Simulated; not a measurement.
# Scatterers in a linear Li chain

Which defect blocks the current most, and in which spin?

Method: DFT PBE, plane waves, PAW; relaxation of a chain's period, in the first sound run; inputs show where later runs differ.

Report form: the programs' logs are mostly left out.

## (1) The structure

The cell holds 1 atom: 1 Li. Cell: a = 7.500 Å, b = 7.500 Å, c = 2.381 Å, α = 90.0°, β = 90.0°, γ = 90.0°. Vacuum lies along a and b. The structure's axis is c.

As a file:

```cif
data_structure
_symmetry_space_group_name_H-M 'P 1'
_symmetry_Int_Tables_number 1
_cell_length_a 7.5000
_cell_length_b 7.5000
_cell_length_c 2.3808
_cell_angle_alpha 90.000
_cell_angle_beta 90.000
_cell_angle_gamma 90.000
_cell_volume 133.92
loop_
_atom_site_label
_atom_site_type_symbol
_atom_site_fract_x
_atom_site_fract_y
_atom_site_fract_z
_atom_site_occupancy
Li1 Li 0.50000 0.50000 0.00000 1
```

## (2) Relaxing the period

Band widths follow the bond lengths, so the chain is relaxed first. The atoms and the third cell vector are free; the box across stays fixed as vacuum. Moments are seeded so that a magnetic state can form if it lies lower. A Fermi-Dirac smearing is set since the result may be a metal. The pressure printed is a third of the stress's trace over the whole box, vacuum included; only the stress along the axis is relaxed.

The input, input.yaml:

```yaml
crystal:
  lattice:
    - [7.5, 0.0, 0.0]
    - [0.0, 7.5, 0.0]
    - [0.0, 0.0, 2.3808]
  atoms:
    - { symbol: Li, position: [0.5, 0.5, 0.0], spin: 0.5 }
magnetization:
  spin_polarized: true
kpoints:
  mp_grid: { grid: [1, 1, 34] }
scf:
  occupations: { method: fermi_dirac, width: 0.05 }
hamiltonian:
  xc: pbe
relax:
  cell: { fix: [a, b, alpha, beta, gamma] }
  max_steps: 60
```

Started as:

```bash
> dft run input.yaml --threads 4 --pin off --max-ram 8192MiB --backend cpu --events-out ev --progress --plain --runs-dir out
```

Wall time 2.5 s (4 threads of AMD EPYC 9R45, shared host); peak memory 0.45 GiB.

The steps of the relaxation:

```tsv
step	energy less that of the first step (eV)	largest force component (eV/Å)	pressure (GPa)	volume (Å³)
1	0.0000	0.0000	0.64	133.92
2	-0.0896	0.0000	0.40	140.45
3	-0.1525	0.0000	0.21	146.94
4	-0.1946	0.0000	0.06	153.46
5	-0.2201	0.0000	-0.07	160.16
6	-0.2309	0.0000	-0.17	166.86
7	-0.2317	0.0000	-0.20	168.96
8	-0.2317	0.0000	-0.21	169.39
9*	-0.2336	0.0000	-0.19	169.39
```

Relaxation steps marked * repeat the geometry before them on a plane-wave basis chosen anew for their cell, so energy and pressure can jump there.

```tsv
cell as run	before	after	change
c (Å)	2.381	3.011	+26.5 %
```

The relaxed structure:

```xyz
1
Lattice="7.5000 0.0000 0.0000 0.0000 7.5000 0.0000 0.0000 0.0000 3.0114" Properties=species:S:1:pos:R:3
Li    3.7500    3.7500    0.0000
```

Numbers from this step:

```
energy at zero smearing    : -203.7237 eV
cell length along the wire : 3.011 Å
```

The cell's length comes to 3.011 Å with no moment. That is +26 % against the start, more than a small adjustment.

The cell grew by 26.5 % in its periodic edges.

## (3) Bands of the perfect wire

This step: DFT PBE, plane waves, PAW; channels and complex bands of a perfect chain.

At the relaxed period the Bloch states of the perfect chain are found at each energy: those that move forward count the open channels, and those that decay describe how a disturbance dies away inside the wire itself. An energy step of 0.035 eV is under the 0.039 eV that the program asks for its thermal average at 300 K.

The input, input.yaml:

```yaml
crystal:
  lattice:
    - [7.5, 0.0, 0.0]
    - [0.0, 7.5, 0.0]
    - [0.0, 0.0, 3.0114145674]
  atoms:
    - { symbol: Li, position: [0.5, 0.5, 0.0] }
kpoints:
  mp_grid: { grid: [1, 1, 27] }
scf:
  occupations: { method: fermi_dirac, width: 0.05 }
hamiltonian:
  xc: pbe
output:
  transmission:
    e_range: [-2, 2]
    de: 0.035
    kmesh: [1, 1]
    reduced_basis: true
    leads: [[0, 0]]
```

It took 1.6 s on 4 threads; peak memory 0.44 GiB; 5.2 s of CPU time.

This step gave:

```
energy at zero smearing                                  : -203.7235 eV
channels at the energy nearest the Fermi level, one spin : 1
conductance of the lead as this run defines it           : 1.0000 G₀
band gap                                                 : 0 eV
```

The open channels of the lead, one spin by energy, zero at the Fermi level:

```tsv
energy (eV)	open channels of the lead, one spin
-0.810	0
-0.600	1
-0.390	1
-0.215	1
-0.005	1
0.205	1
0.415	1
0.590	1
0.800	1
1.010	1
1.185	1
1.395	0
1.605	0
1.815	2
```

The slowest values at each energy, most degenerate partners merged, listed up to 1.5 1/Å. Table of Im kz of the slowest decaying states by energy, zero at the Fermi level:

```tsv
energy (eV)	decay 1 (Å⁻¹)	decay 2 (Å⁻¹)	decay 3 (Å⁻¹)	decay 4 (Å⁻¹)
-2.000	0.641	1.00	1.24	1.25
-1.790	0.585	0.973	1.21	1.23
-1.615	0.534	0.949	1.19	1.20
-1.405	0.464	0.919	1.17	1.18
-1.195	0.381	0.888	1.15	1.15
-0.985	0.273	0.856	1.12	1.13
-0.810	0.120	0.829	1.10	1.10
-0.600	0.794	1.07	1.08	1.29
-0.390	0.759	1.04	1.05	1.27
-0.215	0.727	1.02	1.03	1.26
-0.005	0.688	0.989	1.00	1.23
0.205	0.646	0.957	0.974	1.21
0.415	0.601	0.924	0.945	1.19
0.590	0.561	0.895	0.920	1.17
0.800	0.509	0.859	0.890	1.14
1.010	0.451	0.822	0.858	1.12
1.185	0.396	0.789	0.831	1.10
1.395	0.0363	0.317	0.748	0.797
1.605	0.132	0.211	0.704	0.762
1.815	0.172	0.657	0.725	1.02
```

By hand: the program gives 1.3774 × 10^14 S/m² over the cell's cross-section of 56.25 Å² = 5.625 × 10^-19 m², so one cell conducts 7.748 × 10^-5 S. Divided by G0 = 2e²/h = 7.748 × 10^-5 S this is 1.000 G0, a resistance of 12.9 kΩ.

At the computed energy nearest the Fermi level there are 1 channel a spin, and the thermal average gives 1.000 G₀.

## (4) Relaxation of the scattering region, 13 atoms, spin collinear

This step: DFT PBE, plane waves, PAW; relaxation of a junction in a chain, ends held.

System of this step: linear Li chain, two Li replaced by Re, 2 periods apart. The cell holds 13 atoms: 11 Li and 2 Re. Cell: a = 7.500 Å, b = 7.500 Å, c = 39.976 Å, α = 90.0°, β = 90.0°, γ = 90.0°. Regions: held atoms, 8 atoms (8 Li); free atoms, 5 atoms (3 Li and 2 Re). Vacuum lies along a and b. The structure's axis is c.

5 atoms at the defect are free to relax, while 8 stay where the perfect chain has them, so that the ends still repeat as a lead.

The input, input.yaml:

```yaml
crystal:
  lattice:
    - [7.5, 0.0, 0.0]
    - [0.0, 7.5, 0.0]
    - [0.0, 0.0, 39.9763893765]
  atoms:
    - { symbol: Li, position: [0.5, 0.5, 0.0] }
    - { symbol: Li, position: [0.5, 0.5, 0.075329829] }
    - { symbol: Li, position: [0.5, 0.5, 0.150659658] }
    - { symbol: Li, position: [0.5, 0.5, 0.225989486] }
    - { symbol: Li, position: [0.5, 0.5, 0.301319315] }
    - { symbol: Re, position: [0.5, 0.5, 0.3818272], spin: 2.0 }
    - { symbol: Li, position: [0.5, 0.5, 0.462335086] }
    - { symbol: Re, position: [0.5, 0.5, 0.542842971], spin: -2.0 }
    - { symbol: Li, position: [0.5, 0.5, 0.623350856] }
    - { symbol: Li, position: [0.5, 0.5, 0.698680685] }
    - { symbol: Li, position: [0.5, 0.5, 0.774010514] }
    - { symbol: Li, position: [0.5, 0.5, 0.849340342] }
    - { symbol: Li, position: [0.5, 0.5, 0.924670171] }
magnetization:
  spin_polarized: true
kpoints:
  mp_grid: { grid: [1, 1, 2] }
scf:
  occupations: { method: fermi_dirac, width: 0.05 }
hamiltonian:
  xc: pbe
relax:
  constraints: [{ sites: [0, 1, 2, 3, 9, 10, 11, 12] }]
  f_tol: 0.03
  max_steps: 40
```

Run time: 33 s. Hardware: 4 threads; peak memory 2.8 GiB; 2 min of CPU time.

Relaxation path:

```tsv
step	energy less that of the first step (eV)	largest force component (eV/Å)
1	0.0000	0.3798
2	-0.1197	0.2615
3	-0.1947	0.1404
4	-0.2297	0.0427
5	-0.2343	0.0525
6	-0.2352	0.0065
```

Forces are held to the 8 operations that the run works with; a distortion that breaks them can't arise in this run.

The atoms that moved most (Å):

```tsv
atom	dx	dy	dz	length
Li9	0.000	0.000	-0.666	0.666
Li5	0.000	0.000	0.635	0.635
Re6	0.000	0.000	0.333	0.333
Re8	0.000	0.000	-0.306	0.306
Li7	0.000	0.000	0.008	0.008
```

Final coordinates:

```cif
data_structure
_symmetry_space_group_name_H-M 'P 1'
_symmetry_Int_Tables_number 1
_cell_length_a 7.5000
_cell_length_b 7.5000
_cell_length_c 39.9764
_cell_angle_alpha 90.000
_cell_angle_beta 90.000
_cell_angle_gamma 90.000
_cell_volume 2248.67
loop_
_atom_site_label
_atom_site_type_symbol
_atom_site_fract_x
_atom_site_fract_y
_atom_site_fract_z
_atom_site_occupancy
Li1 Li 0.50000 0.50000 0.00000 1
Li2 Li 0.50000 0.50000 0.07533 1
Li3 Li 0.50000 0.50000 0.15066 1
Li4 Li 0.50000 0.50000 0.22599 1
Li5 Li 0.50000 0.50000 0.31720 1
Re6 Re 0.50000 0.50000 0.39016 1
Li7 Li 0.50000 0.50000 0.46254 1
Re8 Re 0.50000 0.50000 0.53519 1
Li9 Li 0.50000 0.50000 0.60670 1
Li10 Li 0.50000 0.50000 0.69868 1
Li11 Li 0.50000 0.50000 0.77401 1
Li12 Li 0.50000 0.50000 0.84934 1
Li13 Li 0.50000 0.50000 0.92467 1
```

Numbers from this step:

| Quantity | Value |
| --- | --- |
| energy at zero smearing | -23963.5557 eV |
| total moment | -0.4111 μB |
| absolute moment | 13.87 μB |

Site moment by atom:

```tsv
atom	site moment (μB)
Li1	0.00
Li2	0.00
Li3	0.00
Li4	0.02
Li5	-0.04
Re6	3.34
Li7	0.02
Re8	-3.22
Li9	-0.06
Li10	0.03
Li11	-0.01
Li12	0.00
Li13	0.00
```

The largest force component on a free atom ends at 0.007 eV/Å, under the limit of 0.03. The first Re ends nearest to Li at 2.89 Å and Li at 2.92 Å; its sphere holds +3.34 μB. 2 atoms of the wire itself, hydrogen apart, moved by over 0.45 Å, up to 0.67 Å.

## (5) Transmission, 13 atoms, spin collinear

This step: DFT PBE, plane waves, PAW; transmission of a junction in a chain.

The cell is now read as a scatterer between two semi-infinite leads, named by two sites one period apart. The scattering states in its self-consistent potential are matched to the leads' states at each energy. One point across is taken, as for a wire in vacuum.

The input, input.yaml:

```yaml
crystal:
  lattice:
    - [7.5, 0.0, 0.0]
    - [0.0, 7.5, 0.0]
    - [0.0, 0.0, 39.9763893765]
  atoms:
    - { symbol: Li, position: [0.5, 0.5, 0.0] }
    - { symbol: Li, position: [0.5, 0.5, 0.075329829] }
    - { symbol: Li, position: [0.5, 0.5, 0.150659658] }
    - { symbol: Li, position: [0.5, 0.5, 0.225989486] }
    - { symbol: Li, position: [0.5, 0.5, 0.31720409] }
    - { symbol: Re, position: [0.5, 0.5, 0.3901615863], spin: 3.34 }
    - { symbol: Li, position: [0.5, 0.5, 0.4625370111] }
    - { symbol: Re, position: [0.5, 0.5, 0.5351946342], spin: -3.22 }
    - { symbol: Li, position: [0.5, 0.5, 0.6066984383], spin: -0.06 }
    - { symbol: Li, position: [0.5, 0.5, 0.698680685] }
    - { symbol: Li, position: [0.5, 0.5, 0.774010514] }
    - { symbol: Li, position: [0.5, 0.5, 0.849340342] }
    - { symbol: Li, position: [0.5, 0.5, 0.924670171] }
magnetization:
  spin_polarized: true
kpoints:
  mp_grid: { grid: [1, 1, 4] }
scf:
  occupations: { method: fermi_dirac, width: 0.05 }
hamiltonian:
  xc: pbe
output:
  transmission:
    e_range: [-2, 2]
    de: 0.035
    kmesh: [1, 1]
    reduced_basis: true
    leads: [[12, 0]]
  dos: { projected: true, e_range: [-4, 3] }
  write_potential: true
  write_density: true
  volumetric_format: npy
  elf: true
```

It took 89 s on 4 threads; peak memory 3 GiB.

This step gave:

| Item | Value |
| --- | --- |
| energy at zero smearing | -23963.5564 eV |
| total moment | -0.4112 μB |
| transmission at the energy nearest the Fermi level, spin up | 0.01604 |
| transmission at the energy nearest the Fermi level, spin down | 1.04e-4 |
| channels at the energy nearest the Fermi level, spin up | 1 |
| channels at the energy nearest the Fermi level, spin down | 1 |
| step of the lead's Hamiltonian | 61.9 meV |
| conductance of the junction | 0.02068 G₀ |

Transmission against energy, zero at the Fermi level:

```tsv
energy (eV)	spin up	spin down
-2.00	0	0
-1.90	0	0
-1.79	0	0
-1.69	0	0
-1.58	0	0
-1.48	0	0
-1.37	0	0
-1.23	0	0
-1.12	0	0
-1.02	0	0
-0.92	0	0
-0.81	1.8e-5	2.7e-4
-0.70	4.0e-5	0.00138
-0.60	6.2e-6	0.00156
-0.49	1.7e-6	0.00176
-0.39	1.7e-6	5.3e-4
-0.28	3.2e-6	7.5e-5
-0.18	1.2e-5	4.7e-5
-0.07	7.6e-5	6.0e-5
-0.01	0.0160	1.0e-4
0.07	0.00120	2.3e-4
0.17	8.1e-4	0.00163
0.28	0.00318	0.250
0.38	0.220	0.0179
0.48	0.0350	0.0337
0.59	0.0509	0.391
0.69	0.368	0.631
0.77	0.822	0.752
0.80	0.745	0.827
0.91	0.772	0.236
1.01	0.395	0.158
1.11	0.482	0.422
1.19	0.926	0.309
1.22	0.532	0.165
1.36	0	0
1.47	0	0
1.57	0	0
1.68	9.2e-4	0.00968
1.78	0.0244	0.0277
1.89	0.0295	0.107
1.99	0.0357	0.0960
```

The open channels of the lead by energy, zero at the Fermi level:

```tsv
energy (eV)	spin up	spin down
-2.00	0	0
-1.90	0	0
-1.79	0	0
-1.69	0	0
-1.58	0	0
-1.48	0	0
-1.37	0	0
-1.23	0	0
-1.12	0	0
-1.02	0	0
-0.92	0	0
-0.81	1	1
-0.70	1	1
-0.60	1	1
-0.49	1	1
-0.39	1	1
-0.28	1	1
-0.18	1	1
-0.07	1	1
-0.01	1	1
0.07	1	1
0.17	1	1
0.28	1	1
0.38	1	1
0.48	1	1
0.59	1	1
0.69	1	1
0.80	1	1
0.91	1	1
1.01	1	1
1.11	1	1
1.22	1	1
1.36	0	0
1.47	0	0
1.57	0	0
1.68	2	2
1.78	2	2
1.89	2	2
1.99	2	2
```

Projected DOS an atom over height of the atomic layer and energy from the Fermi level. Layers: Li Li Li Li Li Re Li Re Li Li Li Li Li (hydrogen named only where alone); broadened by a Gaussian of 0.15 eV, since few k-points sample the long cell.

Ten even steps from '0' (0.0 states/eV) to '9' (10.2 states/eV), each cell a mean:
```
0000000000000
0000000000000
0000010100000
0000080800000
0000050410000
0000011100000
0000010200000
0001000000000
1111000001001
1110000001111
0000000000000
0000000000000
0000020300000
0000090900000
0000080700000
0000010000000
0000000000000
0000000000000
0000010100000
0000010000000
0000000000000
0000000000000
```
Columns: height of the atomic layer (Å) from 0 to 37.0 (not evenly spaced); rows upwards: energy from the Fermi level (eV) from -3.98 to 1.47.

Spin density in the ca plane at fractional y = 0.500, with atoms of Li and Re within 0.2 Å of it.

Values in e/Å³, 11 rows by 16 columns, each cell a mean:
```
 0.00  0.00  0.00  0.00  0.00  0.00  0.00  0.00  0.00  0.00  0.00  0.00  0.00  0.00  0.00  0.00
 0.00  0.00  0.00  0.00  0.00  0.00  0.00  0.00  0.00  0.00  0.00  0.00  0.00  0.00  0.00  0.00
 0.00  0.01  0.00  0.00 -0.01 -0.01  0.00  0.00  0.01  0.01  0.01  0.00  0.00  0.00 -0.01 -0.01
 0.01  0.02  0.01 -0.01 -0.01 -0.01 -0.01  0.00  0.04  0.15  0.08  0.01  0.00  0.00 -0.06 -0.15
 0.01  0.04  0.02 -0.01 -0.03 -0.03 -0.01  0.01  0.10  0.63  0.33  0.01  0.00  0.00 -0.19 -0.66
 0.01  0.04  0.02  0.00 -0.03 -0.03 -0.01  0.00  0.08  0.54  0.27  0.01  0.00  0.00 -0.13 -0.54
 0.01  0.03  0.02 -0.01 -0.02 -0.02 -0.01  0.01  0.09  0.52  0.27  0.01  0.00  0.00 -0.16 -0.54
 0.01  0.01  0.01  0.00 -0.01 -0.01  0.00  0.00  0.02  0.07  0.05  0.01  0.00  0.00 -0.03 -0.07
 0.00  0.00  0.00  0.00  0.00  0.00  0.00  0.00  0.00  0.01  0.00  0.00  0.00  0.00  0.00 -0.01
 0.00  0.00  0.00  0.00  0.00  0.00  0.00  0.00  0.00  0.00  0.00  0.00  0.00  0.00  0.00  0.00
 0.00  0.00  0.00  0.00  0.00  0.00  0.00  0.00  0.00  0.00  0.00  0.00  0.00  0.00  0.00  0.00
```
Columns run along c (16.0 Å, from fractional 0.15 to 0.55 of the cell), rows up along a (7.5 Å). Atoms in or near the plane, at fractional coordinates: Li at (0.23, 0.50), Li at (0.32, 0.50), Re at (0.39, 0.50), Li at (0.46, 0.50), Re at (0.54, 0.50).

ELF in the ca plane at fractional y = 0.500, with atoms of Li and Re within 0.2 Å of it. It is the smooth field of the valence electrons, not physical close to the nuclei.

Ten even steps from '0' (0.06 × 1e-1) to '9' (9.99 × 1e-1), each cell a mean:
```
55444567788877765210000001221000000000001343
66556677888888876310000001221000000000001333
77777888899999887420000012221100000000012333
88889999999999998531000123332111000000012343
99999999999999998632111223443222210011123444
89999999899999999632333334443333310012223444
25899995337999997201354333433345410024433343
00499940001899993000155334553356300015533454
72189812640599970374046446665456127404644666
97169707991399960798146566467566069813656646
95179705981499960697146456566466059714655656
20299920210799981021056435664356202105543566
02799972014999995100255333443346400015433344
68999998679999998522343333443334410023333444
99999999999999999632222233443222210012223444
88999999999999998631111123332211100000112344
88888889999999987521000012322100000000012333
66666778888888876310000011221000000000001333
55555667788887775310000001221000000000001343
54444566778877764210000001221000000000001354
```
Columns run along c (16.0 Å, from fractional 0.15 to 0.55 of the cell), rows up along a (7.5 Å). Atoms in or near the plane, at fractional coordinates: Li at (0.23, 0.50), Li at (0.32, 0.50), Re at (0.39, 0.50), Li at (0.46, 0.50), Re at (0.54, 0.50).

Valence density in the ca plane at fractional y = 0.500, with atoms of Li and Re within 0.2 Å of it. It is the smooth field of the valence electrons, not physical close to the nuclei.

Ten steps, logarithmic in the rise over the least value, from '0' (0.0 e/Å³) to '9' (7.5 e/Å³), each cell a mean:
```
00000000000000000000000000000000000000000000
00000000000000000000000000000000000000000000
00000000000000000000000000000000000000000000
00000000000000000000000000000000000000000000
00000000000000000000000000000000000000000000
00000000000000000000000011111000000000001111
00000000000000000000001123332110000000112333
10000000110000000011011235664321101101124566
64111114651000000465112368987421146511236898
97211117983000001798312479998532279831247999
86111116872000001687212469997532168721247999
31111111320000000132112347875321113211235787
00000000000000000000001224543211000000123454
00000000000000000000000112221100000000011222
00000000000000000000000001110000000000000111
00000000000000000000000000000000000000000000
00000000000000000000000000000000000000000000
00000000000000000000000000000000000000000000
00000000000000000000000000000000000000000000
00000000000000000000000000000000000000000000
```
Columns run along c (16.0 Å, from fractional 0.15 to 0.55 of the cell), rows up along a (7.5 Å). Atoms in or near the plane, at fractional coordinates: Li at (0.23, 0.50), Li at (0.32, 0.50), Re at (0.39, 0.50), Li at (0.46, 0.50), Re at (0.54, 0.50).

By hand: the program gives 2.8483 × 10^12 S/m² over the cell's cross-section of 56.25 Å² = 5.625 × 10^-19 m², so one cell conducts 1.602 × 10^-6 S. Divided by G0 = 2e²/h = 7.748 × 10^-5 S this is 0.0207 G0, a resistance of 624 kΩ.

The conductance is 0.0207 G₀, with 1 spin-up and 1 spin-down channels open in the lead; the transmission at the nearest energy alone would give 0.00807 G₀, so T(E) varies within the thermal window. The lead's Hamiltonian steps by 61.9 meV, which the program calls too much for a lead. The largest term of the program's error estimate is 92 %.

## (6) Relaxation of the scattering region, 15 atoms, spin none

This step: DFT PBE, plane waves, PAW; relaxation of a junction in a chain, ends held.

System of this step: linear Li chain, HH set into the chain. The cell holds 15 atoms: 13 Li and 2 H. Its edges and angles: a = 7.500 Å, b = 7.500 Å, c = 40.639 Å, α = 90.0°, β = 90.0°, γ = 90.0°. Regions: held atoms, 7 atoms (7 Li); free atoms, 8 atoms (6 Li and 2 H). Vacuum lies along a and b. The structure's axis is c.

8 atoms at the defect are free to relax, while 7 stay where the perfect chain has them, so that the ends still repeat as a lead.

The input, input.yaml:

```yaml
crystal:
  lattice:
    - [7.5, 0.0, 0.0]
    - [0.0, 7.5, 0.0]
    - [0.0, 0.0, 40.6385893765]
  atoms:
    - { symbol: Li, position: [0.5, 0.5, 0.0] }
    - { symbol: Li, position: [0.5, 0.5, 0.07410234] }
    - { symbol: Li, position: [0.5, 0.5, 0.14820468] }
    - { symbol: Li, position: [0.5, 0.5, 0.22230702] }
    - { symbol: Li, position: [0.5, 0.5, 0.29640936] }
    - { symbol: Li, position: [0.5, 0.5, 0.3705117] }
    - { symbol: Li, position: [0.5, 0.5, 0.44461404] }
    - { symbol: Li, position: [0.5, 0.5, 0.55538596] }
    - { symbol: Li, position: [0.5, 0.5, 0.6294883] }
    - { symbol: Li, position: [0.5, 0.5, 0.70359064] }
    - { symbol: Li, position: [0.5, 0.5, 0.77769298] }
    - { symbol: Li, position: [0.5, 0.5, 0.85179532] }
    - { symbol: Li, position: [0.5, 0.5, 0.92589766] }
    - { symbol: H, position: [0.5, 0.5, 0.481783145] }
    - { symbol: H, position: [0.5, 0.5, 0.502699225] }
kpoints:
  mp_grid: { grid: [1, 1, 2] }
scf:
  occupations: { method: fermi_dirac, width: 0.05 }
hamiltonian:
  xc: pbe
relax:
  constraints: [{ sites: [0, 1, 2, 3, 10, 11, 12] }]
  f_tol: 0.03
  max_steps: 40
```

Run time: 7.8 s. Hardware: 4 threads; peak memory 1.6 GiB; 28 s of CPU time.

The steps of the relaxation:

```tsv
step	energy less that of the first step (eV)	largest force component (eV/Å)
1	0.0000	2.4120
2	-0.2393	1.1849
3	-0.3849	0.6782
4	-0.4230	0.2760
5	-0.4303	0.0793
6	-0.4347	0.0407
7	-0.4351	0.0086
```

Forces are held to the 8 operations that the run works with; a distortion that breaks them can't arise in this run.

The atoms that moved most (Å):

```tsv
atom	dx	dy	dz	length
Li7	0.000	0.000	-0.423	0.423
Li8	0.000	0.000	0.393	0.393
H14	0.000	0.000	0.329	0.329
H15	0.000	0.000	0.253	0.253
Li6	0.000	0.000	-0.194	0.194
Li9	0.000	0.000	0.170	0.170
Li5	0.000	0.000	-0.153	0.153
Li10	0.000	0.000	0.143	0.143
```

This step gave:

* energy at zero smearing: -2679.7445 eV

The largest force component on a free atom ends at 0.009 eV/Å, under the limit of 0.03. The first H ends nearest to H at 0.77 Å.

[end of part 1 of 2]

[Logs are printed without paths, hosts, clocks, repeated set-up lines and the standing remarks that a program may print on its own settings, such as how far it seeks lower states.]

[Hosts, paths, dates, database ids (printed as entryN), source tags and the programs' standing remarks are cut or masked in the printed files.]
